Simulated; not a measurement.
Entries from a set of simulations; values are calculated unless marked as measured.

## GeRu3N (Ru3GeN antiperovskite): lattice stability ahead of a resistivity run

Symmetry: Pm-3m, No. 221, cubic system. Conventional cell: a = 4.018 Å, b = 4.018 Å, c = 4.018 Å, α = 90.00°, β = 90.00°, γ = 90.00°. Ge has 12 Ru at 2.84 Å nearest. Ru has 2 N at 2.01 Å nearest. Nearest to N lie 6 Ru at 2.01 Å. Farther neighbours and most contacts between anions are not listed.

- method: DFT PBE, scalar-relativistic, plane waves, PAW
- program: unnamed code
- settings of one run: cutoff 420 eV, 6×6×6 k-mesh, Methfessel-Paxton occupations, smearing width 0.2 eV, 2×2×2 q-mesh
- cost: 5 runs, 7 min in all on 4 threads of Arm Neoverse V1, shared host (the runs of this entry)
- notes: The structure was built from a prototype and need not be the compound’s stable phase. This run has no spin polarisation although its electron count is odd. The program’s warnings: vibrations at or below zero. The structure is a hand-built model. The structure was built by hand as an ordered model, and its stability against other phases was not tested.
- phonon run of the rows without a label of their own: PBE, q 2×2×2, k 6×6×6
- softest mode on the q mesh: -125 cm⁻¹ at q = (0.5, 0.5, 0)
- highest frequency, solved or plainly interpolated: 699 cm⁻¹

The lattice is dynamically unstable at this level: a mode at q = (0.5, 0.5, 0) is imaginary, 125i cm⁻¹, so no harmonic coupling constant or resistivity is defined for this structure. These meshes are coarse, and single modes of a metal can move by tens of cm⁻¹ with the k mesh. The phonon runs are not spin-polarised.

[Hosts, paths, dates, database ids (printed as entryN), source tags and the programs' standing remarks are cut or masked in the printed files.]
